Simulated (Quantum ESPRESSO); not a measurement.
# Band extrema and thermoelectric coefficients of AlGaN2 ([0001] superlattice of 2 + 2 bilayers, cell built by hand), part 6 of 7

Wanted: the gap, valleys, effective masses and constant-relaxation-time transport of AlGaN2 ([0001] superlattice of 2 + 2 bilayers, cell built by hand).

Quantum ESPRESSO 7.5; DFT PBEsol, scalar-relativistic, plane waves, GBRV ultrasoft pseudopotentials.

So far, gap on the ground-state mesh (eV): step 2 (a first look on a coarse mesh) 2.73; step 3 (relaxation) 2.72. The relaxed cell has a = 3.147, c = 10.186 Å (conventional setting).

The structure was built from a prototype and need not be the compound's stable phase.

## (7) Curvature at the band edges

Central differences along 13 directions give the curvature at each extremum. Two step lengths are used, which the caption names.

File bands.in:

```
&CONTROL
  verbosity = 'high'
  calculation = 'bands'
  prefix      = 'x'
  outdir      = './tmp'
  pseudo_dir  = './pseudo'
/
&SYSTEM
  nbnd = 46
  ibrav       = 0
  nat         = 8
  ntyp        = 3
  ecutwfc     = 45.0
  ecutrho     = 270.0
  occupations = 'fixed'
/
&ELECTRONS
  diago_full_acc = .true.
  diago_thr_init = 1.0d-9
  conv_thr         = 1.0d-12
  mixing_beta      = 0.7
  electron_maxstep = 100
/
ATOMIC_SPECIES
 Ga     69.7230  Ga.upf
 Al     26.9815  Al.upf
 N      14.0070  N.upf
CELL_PARAMETERS angstrom
     3.147260835    0.000000000    0.000000000
    -1.573630418    2.725607836    0.000000000
     0.000000000    0.000000000   10.186473753
ATOMIC_POSITIONS crystal
 Ga     0.333333333   0.666666667  -0.003573580
 Ga     0.666666667   0.333333333   0.252428669
 Al     0.333333333   0.666666667   0.501846374
 Al     0.666666667   0.333333333   0.745540454
 N      0.333333333   0.666666667   0.188552451
 N      0.666666667   0.333333333   0.445164408
 N      0.333333333   0.666666667   0.688162608
 N      0.666666667   0.333333333   0.931878617
K_POINTS crystal
 106
   0.000000000  0.000000000  0.000000000 1
   0.004007217 -0.002003608  0.000000000 1
   0.000000000  0.003470352  0.000000000 1
   0.000000000  0.000000000  0.012969821 1
   0.002833530  0.001037144  0.000000000 1
   0.002833530 -0.003870674  0.000000000 1
   0.002833530 -0.001416765  0.009171049 1
   0.002833530 -0.001416765 -0.009171049 1
      [... 98 more points cut here ...]
```

On the command line:

```bash
$ OMP_NUM_THREADS=1 mpirun -n 4 pw.x -nk 4 -in bands.in > bands.out
```

Log:

```text
[banner, memory and clock lines left out]
Program PWSCF v.7.5

     Atomic positions and unit cell read from directory:
     ./tmp/x.save/

     Message from routine setup:
     using ibrav=0 with symmetry is DISCOURAGED, use correct ibrav instead

     G-vector sticks info

     bravais-lattice index     =            0
     lattice parameter (alat)  =       5.9475  a.u.
     unit-cell volume          =     589.6802 (a.u.)^3
     number of atoms/cell      =            8
     number of atomic types    =            3
     number of electrons       =        64.00
     number of Kohn-Sham states=           46
     kinetic-energy cutoff     =      45.0000  Ry
     charge density cutoff     =     270.0000  Ry
     Exchange-correlation= SLA  PW   PSX  PSC
                           (   1   4  10   8   0   0   0)

     celldm(1)=   5.947461  celldm(2)=   0.000000  celldm(3)=   0.000000
     celldm(4)=   0.000000  celldm(5)=   0.000000  celldm(6)=   0.000000

     crystal axes: (cart. coord. in units of alat)
               a(1) = (   1.000000   0.000000   0.000000 )
               a(2) = (  -0.500000   0.866025   0.000000 )
               a(3) = (   0.000000   0.000000   3.236616 )

     reciprocal axes: (cart. coord. in units 2 pi/alat)
               b(1) = (  1.000000  0.577350 -0.000000 )
               b(2) = (  0.000000  1.154701  0.000000 )
               b(3) = (  0.000000 -0.000000  0.308965 )

     PseudoPot. # 1 for Ga read from file:
     ./pseudo/Ga.upf
     Pseudo is Ultrasoft + core correction, Zval = 19.0
     Using radial grid of  871 points,  6 beta functions with:
                l(1) =   0
                l(2) =   0
                l(3) =   1
                l(4) =   1
                l(5) =   2
                l(6) =   2
     Q(r) pseudized with  8 coefficients,  rinner =    1.250   1.250   1.250
                                                       1.250   1.250

     PseudoPot. # 2 for Al read from file:
     ./pseudo/Al.upf
     Pseudo is Ultrasoft + core correction, Zval =  3.0
     Using radial grid of  893 points,  3 beta functions with:
                l(1) =   0
                l(2) =   1
                l(3) =   2
     Q(r) pseudized with  8 coefficients,  rinner =    0.900   0.900   0.900
                                                       0.900   0.900

     PseudoPot. # 3 for N  read from file:
     ./pseudo/N.upf
     Pseudo is Ultrasoft + core correction, Zval =  5.0
     Using radial grid of  729 points,  4 beta functions with:
                l(1) =   0
                l(2) =   0
                l(3) =   1
                l(4) =   1
     Q(r) pseudized with  8 coefficients,  rinner =    0.900   0.900   0.900

     atomic species   valence    mass     pseudopotential
     Ga               19.00    69.72300     Ga( 1.00)
     Al                3.00    26.98150     Al( 1.00)
     N                 5.00    14.00700     N ( 1.00)

      6 Sym. Ops. (no inversion) found

   Cartesian axes

     site n.     atom                  positions (alat units)
         1        Ga     tau(   1) = (  -0.0000000   0.5773503  -0.0115663  )
         2        Ga     tau(   2) = (   0.5000000   0.2886751   0.8170146  )
         3        Al     tau(   3) = (  -0.0000000   0.5773503   1.6242838  )
         4        Al     tau(   4) = (   0.5000000   0.2886751   2.4130279  )
         5        N      tau(   5) = (  -0.0000000   0.5773503   0.6102718  )
         6        N      tau(   6) = (   0.5000000   0.2886751   1.4408261  )
         7        N      tau(   7) = (  -0.0000000   0.5773503   2.2273179  )
         8        N      tau(   8) = (   0.5000000   0.2886751   3.0161329  )

   Crystallographic axes

     site n.     atom                  positions (cryst. coord.)
         1        Ga     tau(   1) = (  0.3333333  0.6666667 -0.0035736  )
         2        Ga     tau(   2) = (  0.6666667  0.3333333  0.2524287  )
         3        Al     tau(   3) = (  0.3333333  0.6666667  0.5018464  )
         4        Al     tau(   4) = (  0.6666667  0.3333333  0.7455405  )
         5        N      tau(   5) = (  0.3333333  0.6666667  0.1885525  )
         6        N      tau(   6) = (  0.6666667  0.3333333  0.4451644  )
         7        N      tau(   7) = (  0.3333333  0.6666667  0.6881626  )
         8        N      tau(   8) = (  0.6666667  0.3333333  0.9318786  )

     number of k points=   106
                       cart. coord. in units 2pi/alat
        k(    1) = (   0.0000000   0.0000000   0.0000000), wk =   0.0188679
        k(    2) = (   0.0040072   0.0000000   0.0000000), wk =   0.0188679
        k(    3) = (   0.0000000   0.0040072   0.0000000), wk =   0.0188679
        k(    4) = (   0.0000000   0.0000000   0.0040072), wk =   0.0188679
        k(    5) = (   0.0028335   0.0028335   0.0000000), wk =   0.0188679
        k(    6) = (   0.0028335  -0.0028335   0.0000000), wk =   0.0188679
        [...]

                       cryst. coord.
        k(    1) = (   0.0000000   0.0000000   0.0000000), wk =   0.0188679
        k(    2) = (   0.0040072  -0.0020036   0.0000000), wk =   0.0188679
        k(    3) = (   0.0000000   0.0034704   0.0000000), wk =   0.0188679
        k(    4) = (   0.0000000   0.0000000   0.0129698), wk =   0.0188679
        k(    5) = (   0.0028335   0.0010371   0.0000000), wk =   0.0188679
        k(    6) = (   0.0028335  -0.0038707   0.0000000), wk =   0.0188679
        [...]

     Dense  grid:    44261 G-vectors     FFT dimensions: (  32,  32, 108)

     Smooth grid:    24011 G-vectors     FFT dimensions: (  25,  25,  90)

     Dynamical RAM for                 wfc:       2.11 MB

     Dynamical RAM for     wfc (w. buffer):       2.11 MB

     Dynamical RAM for           str. fact:       2.03 MB

     Dynamical RAM for           local pot:       0.00 MB

     Dynamical RAM for          nlocal pot:       3.94 MB

     Dynamical RAM for                qrad:       3.96 MB

     Dynamical RAM for          rho,v,vnew:       4.56 MB

     Dynamical RAM for           G-vectors:       2.72 MB

     Dynamical RAM for          h,s,v(r/c):       0.39 MB

     Dynamical RAM for          <psi|beta>:       0.06 MB

     Dynamical RAM for                 psi:       4.22 MB

     Dynamical RAM for                hpsi:       4.22 MB

     Dynamical RAM for                spsi:       4.22 MB

     Dynamical RAM for      wfcinit/wfcrot:       4.27 MB

     Dynamical RAM for           addusdens:      32.59 MB

     The potential is recalculated from file :
     ./tmp/x.save/charge-density

     Starting wfcs are   48 randomized atomic wfcs

     Band Structure Calculation
     Davidson diagonalization with overlap

     Computing kpt #:     1  of    27 on this pool

     Computing kpt #:     2  of    27 on this pool

     Computing kpt #:     3  of    27 on this pool

     Computing kpt #:     4  of    27 on this pool

     Computing kpt #:     5  of    27 on this pool

     Computing kpt #:     6  of    27 on this pool

     Computing kpt #:     7  of    27 on this pool

     Computing kpt #:     8  of    27 on this pool

     Computing kpt #:     9  of    27 on this pool

     Computing kpt #:    10  of    27 on this pool

     Computing kpt #:    11  of    27 on this pool

     Computing kpt #:    12  of    27 on this pool

     Computing kpt #:    13  of    27 on this pool

     Computing kpt #:    14  of    27 on this pool

     Computing kpt #:    15  of    27 on this pool

     Computing kpt #:    16  of    27 on this pool

[...]
Computing kpt #:    20  of    27 on this pool

     Computing kpt #:    21  of    27 on this pool

     Computing kpt #:    22  of    27 on this pool

     Computing kpt #:    23  of    27 on this pool

     Computing kpt #:    24  of    27 on this pool

     Computing kpt #:    25  of    27 on this pool

     Computing kpt #:    26  of    27 on this pool

     Computing kpt #:    27  of    27 on this pool

     ethr =  1.00E-09,  avg # of iterations = 29.2

     End of band structure calculation

          k = 0.0000 0.0000 0.0000 (  3029 PWs)   bands (ev):

   -83.2561 -83.2505 -83.2505 -83.1497 -83.1463 -83.1463  -6.6866  -6.0535
    -5.8892  -4.9901  -4.1427  -4.1427  -4.0212  -4.0212  -3.9278  -3.8509
    -3.8509  -3.7263  -3.7263  -2.9792   2.3205   5.3312   5.4099   7.8529
     7.8529   8.2407   8.2407   8.6410   8.6410   8.9741   9.1396   9.1396
    11.8566  13.7692  14.3326  14.8666  17.9902  18.1124  18.9162  19.4032
    19.4032  19.7329  19.7329  19.8497  19.8497  20.8223

          k = 0.0040 0.0000 0.0000 (  3029 PWs)   bands (ev):

   -83.2561 -83.2505 -83.2505 -83.1497 -83.1463 -83.1463  -6.6865  -6.0535
    -5.8891  -4.9900  -4.1426  -4.1426  -4.0212  -4.0212  -3.9278  -3.8509
    -3.8509  -3.7264  -3.7263  -2.9791   2.3207   5.3312   5.4099   7.8522
     7.8527   8.2401   8.2406   8.6402   8.6408   8.9740   9.1386   9.1395
    11.8576  13.7700  14.3332  14.8672  17.9898  18.1118  18.9150  19.4024
    19.4036  19.7329  19.7332  19.8498  19.8501  20.8227

          k = 0.0000 0.0040 0.0000 (  3029 PWs)   bands (ev):

   -83.2561 -83.2505 -83.2505 -83.1497 -83.1463 -83.1463  -6.6865  -6.0535
    -5.8891  -4.9900  -4.1426  -4.1426  -4.0212  -4.0212  -3.9278  -3.8509
    -3.8509  -3.7264  -3.7263  -2.9791   2.3207   5.3312   5.4099   7.8522
     7.8527   8.2401   8.2406   8.6402   8.6408   8.9740   9.1386   9.1395
    11.8576  13.7700  14.3332  14.8672  17.9898  18.1118  18.9150  19.4024
    19.4036  19.7329  19.7332  19.8498  19.8501  20.8227

          k = 0.0000 0.0000 0.0040 (  3029 PWs)   bands (ev):

   -83.2561 -83.2505 -83.2505 -83.1497 -83.1463 -83.1463  -6.6865  -6.0543
    -5.8886  -4.9900  -4.1427  -4.1427  -4.0212  -4.0212  -3.9276  -3.8509
    -3.8509  -3.7263  -3.7263  -2.9795   2.3212   5.3013   5.4399   7.8529
     7.8529   8.2406   8.2406   8.6411   8.6411   8.9729   9.1396   9.1396
    11.8576  13.7687  14.3323  14.8668  17.9893  18.1141  18.9161  19.4030
    19.4030  19.7315  19.7315  19.8516  19.8516  20.8210

     [... levels at further points cut ...]
          k = 0.0087-0.0087-0.0087 (  3023 PWs)   bands (ev):

   -83.2560 -83.2505 -83.2505 -83.1496 -83.1463 -83.1463  -6.6848  -6.0562
    -5.8854  -4.9891  -4.1425  -4.1424  -4.0212  -4.0210  -3.9269  -3.8509
    -3.8506  -3.7266  -3.7263  -2.9796   2.3253   5.2413   5.5002   7.8463
     7.8512   8.2345   8.2393   8.6339   8.6394   8.9669   9.1300   9.1383
    11.8709  13.7742  14.3363  14.8727  17.9824  18.1142  18.9053  19.3943
    19.4063  19.7268  19.7295  19.8582  19.8627  20.8194

     XML data file, pseudopotentials, collected wavefunctions
```

The job ended after 51 s (4 MPI ranks of Arm Neoverse V1, shared host; peak memory 0.09 GiB).

This step gave:

- gap: 2.717 eV
- least direct gap at the extrema: 2.717 eV

Principal masses from central differences at 0.008 and 0.03 1/Å; none where several bands meet, where no mass tensor could be fitted or where the gap at the point is too small for a parabola; 0.04 and 0.08 1/Å away from Γ, extrapolated to zero step, since the plane-wave count jumps with k. Band extrema:

```
      band  point  k1  k2  k3  valleys in the zone  degeneracy  E - E_VBM (eV)  direct gap there (eV)  m1 (m_e)  m2 (m_e)  m3 (m_e)  DOS mass of one valley (m_e)  conductivity mass (m_e)  non-parabolicity (1/eV)
conduction      Γ   0   0   0                    1           1           2.717                  2.717     0.237     0.239     0.239                         0.238                    0.238                        -
   valence      Γ   0   0   0                    1           2               0                  2.717         -         -         -                             -                        -                        -
```

Cartesian directions of the cell. Directional masses, by row:

```
      band  point  branch from the edge  offset from the edge (eV)  m along 100 (m_e)  m along 010 (m_e)  m along 001 (m_e)  m along 110 (m_e)  m along 101 (m_e)  m along 011 (m_e)  m along 111 (m_e)
conduction      Γ                     1                          0              0.239              0.239              0.237              0.239              0.238              0.238              0.238
   valence      Γ                     1                          0               1.81               1.82                8.5               1.82               2.99               3.02               2.46
   valence      Γ                     2                          0              0.235              0.235                8.5              0.235              0.457              0.457              0.348
```

Band alignment, in eV, zero at the valence-band maximum:

```
              energy (eV)
conduction Γ         2.72
   valence Γ         0.00
   valence Γ         0.00
```

The refined gap is 2.717 eV, within a few meV of the value on the ground-state mesh.

[end of part 6 of 7]

[Launcher and loader lines and one remark on files are left out of these logs.]

[Logs are printed without paths, hosts, clocks, repeated set-up lines and the standing remarks that a program may print on its own settings, such as how far it seeks lower states.]

[Hosts, paths, dates, database ids (printed as entryN), source tags and the programs' standing remarks are cut or masked in the printed files.]
